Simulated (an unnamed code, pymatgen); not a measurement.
**What does Sc₂TiSiPb look like in a diffractometer?**

Space group I4mm (no. 107), a = 4.3857 Å, c = 12.7088 Å.

```csv
site,atom,x,y,z
2a,Pb,0,0,0.0645
2a,Ti,1/2,1/2,0.0667
4b,Sc,1/2,0,0.2519
2a,Si,0,0,0.3726
```

The structure is made up (other elements in a known structure type) and was relaxed with DFT (r2SCAN) in that symmetry; it need not be stable.

Give the powder pattern for Cu Kα1 X-rays, λ = 1.54056 Å, 2θ from 0° to 65° (lines of intensity 2 or more; no thermal factor).

```csv
2θ (°),d (Å),I,hkl
13.925,6.3544,53.9,002
21.415,4.1458,61.0,101
28.061,3.1772,25.9,004
28.764,3.1011,25.7,110
29.287,3.0469,45.0,103
32.089,2.7870,100.0,112
40.619,2.2192,44.8,114
41.007,2.1991,9.7,105
41.130,2.1928,36.9,200
42.650,2.1181,13.6,006
43.628,2.0729,14.2,202
46.829,1.9384,17.7,211
50.531,1.8047,20.4,204
51.289,1.7798,20.2,213
52.258,1.7491,13.4,116
54.669,1.6775,7.7,107
59.480,1.5528,7.0,215
59.573,1.5506,12.0,220
60.743,1.5235,18.7,206
61.507,1.5064,5.3,222
64.062,1.4523,3.7,301
```

The strongest lines are 112 at 32.09°, 101 at 21.41° and 002 at 13.93°. These are simulated lines (pymatgen; kinematic powder X-ray diffraction, neutral independent atoms without anomalous dispersion, Lorentz-polarisation factor of an unpolarised beam without monochromator).

Intensity goes as |F|² × multiplicity × Lorentz-polarisation factor, with F = Σ f exp(−B s²) × Σ exp 2πi(hx + ky + lz) over the elements, s = sin θ/λ (f in electrons):

| hkl | s (Å⁻¹) | Pb: f·T × phase sum | Ti: f·T × phase sum | Sc: f·T × phase sum | Si: f·T × phase sum | abs F | m | LP | I |
| --- | --- | --- | --- | --- | --- | --- | --- | --- | --- |
| 112 | 0.179 | 71.25 × (1.38+1.45i) | 16.70 × (1.34+1.49i) | 15.75 × (4.00+0.10i) | 10.10 × (-0.06-2.00i) | 213.2 | 8 | 23.4 | 100.0 |
| 002 | 0.079 | 79.10 × (1.38+1.45i) | 20.19 × (1.34+1.49i) | 19.13 × (-4.00-0.10i) | 12.73 × (-0.06-2.00i) | 131.2 | 2 | 133.1 | 53.9 |
| 204 | 0.277 | 63.39 × (-0.10+2.00i) | 13.77 × (-0.21+1.99i) | 12.98 × (4.00+0.19i) | 8.48 × (-2.00+0.12i) | 159.6 | 8 | 8.5 | 20.4 |

For 112, |F| is 82 % of what all atoms in phase would give; for 002 it is 44 %.

Q: Which lines appear with neutrons of λ = 1.1545 Å between 0° and 50°, and how strong are they (the 25 strongest lines; no thermal factor)?

| 2θ (°) | d (Å) | I | hkl |
| --- | --- | --- | --- |
| 10.424 | 6.3544 | 65.5 | 002 |
| 16.008 | 4.1458 | 38.5 | 101 |
| 20.936 | 3.1772 | 18.4 | 004 |
| 21.455 | 3.1011 | 15.7 | 110 |
| 21.842 | 3.0469 | 40.1 | 103 |
| 23.908 | 2.7870 | 100.0 | 112 |
| 30.153 | 2.2192 | 67.0 | 114 |
| 30.436 | 2.1991 | 6.0 | 105 |
| 30.525 | 2.1928 | 46.1 | 200 |
| 31.629 | 2.1181 | 15.3 | 006 |
| 32.339 | 2.0729 | 28.9 | 202 |
| 34.651 | 1.9384 | 17.5 | 211 |
| 37.308 | 1.8047 | 24.6 | 204 |
| 37.850 | 1.7798 | 28.4 | 213 |
| 38.541 | 1.7491 | 26.0 | 116 |
| 40.256 | 1.6775 | 11.2 | 107 |
| 42.615 | 1.5886 | 5.3 | 008 |
| 43.647 | 1.5528 | 6.3 | 215 |
| 43.713 | 1.5506 | 23.9 | 220 |
| 44.532 | 1.5235 | 32.9 | 206 |
| 45.065 | 1.5064 | 15.9 | 222 |
| 48.193 | 1.4139 | 23.7 | 118 |
| 48.944 | 1.3935 | 15.3 | 224 |
| 49.193 | 1.3869 | 6.8 | 310 |
| 49.381 | 1.3819 | 8.9 | 303 |

The strongest lines are 112 at 23.91°, 114 at 30.15° and 002 at 10.42°. These are simulated lines (pymatgen; kinematic powder neutron diffraction, constant wavelength, bound coherent scattering lengths of natural elements, Lorentz factor 1/(sin² θ cos θ), nuclear scattering alone).

Intensity goes as |F|² × multiplicity × Lorentz factor, with F = Σ b exp(−B s²) × Σ exp 2πi(hx + ky + lz) over the elements, s = sin θ/λ (b in fm):

| hkl | s (Å⁻¹) | Pb: b·T × phase sum | Ti: b·T × phase sum | Sc: b·T × phase sum | Si: b·T × phase sum | abs F | m | L | I |
| --- | --- | --- | --- | --- | --- | --- | --- | --- | --- |
| 112 | 0.179 | 9.40 × (1.38+1.45i) | -3.44 × (1.34+1.49i) | 12.29 × (4.00+0.10i) | 4.15 × (-0.06-2.00i) | 57.3 | 8 | 23.8 | 100.0 |
| 002 | 0.079 | 9.40 × (1.38+1.45i) | -3.44 × (1.34+1.49i) | 12.29 × (-4.00-0.10i) | 4.15 × (-0.06-2.00i) | 41.0 | 2 | 121.7 | 65.5 |
| 006 | 0.236 | 9.40 × (-1.52+1.30i) | -3.44 × (-1.62+1.18i) | 12.29 × (-3.99-0.29i) | 4.15 × (0.18+1.99i) | 58.4 | 2 | 14.0 | 15.3 |

For 112, |F| is 69 % of what all atoms in phase would give; for 002 it is 49 %.

Scattering powers: Pb Z = 82, b = 9.405 fm, Ti Z = 22, b = -3.438 fm, Sc Z = 21, b = 12.29 fm and Si Z = 14, b = 4.1491 fm. Ti scatters neutrons with a negative length.

Measured cost of the runs behind these results (Sc2TiSiPb), all on 4 threads of Arm Neoverse V1, shared host:

| program | run | level | atoms | k-mesh | cutoff | wall time |
| --- | --- | --- | --- | --- | --- | --- |
| pymatgen | X-ray powder pattern | – | – | – | – | 1.5 s |
| pymatgen | neutron powder pattern | – | – | – | – | 1.5 s |
| unnamed code | cell relaxation | r2SCAN | 5 | 8×8×8 | 500 eV | 2.7 min |

[Logs are printed without paths, hosts, clocks, repeated set-up lines and the standing remarks that a program may print on its own settings, such as how far it seeks lower states.]

[A formula made up here can match a known compound.]
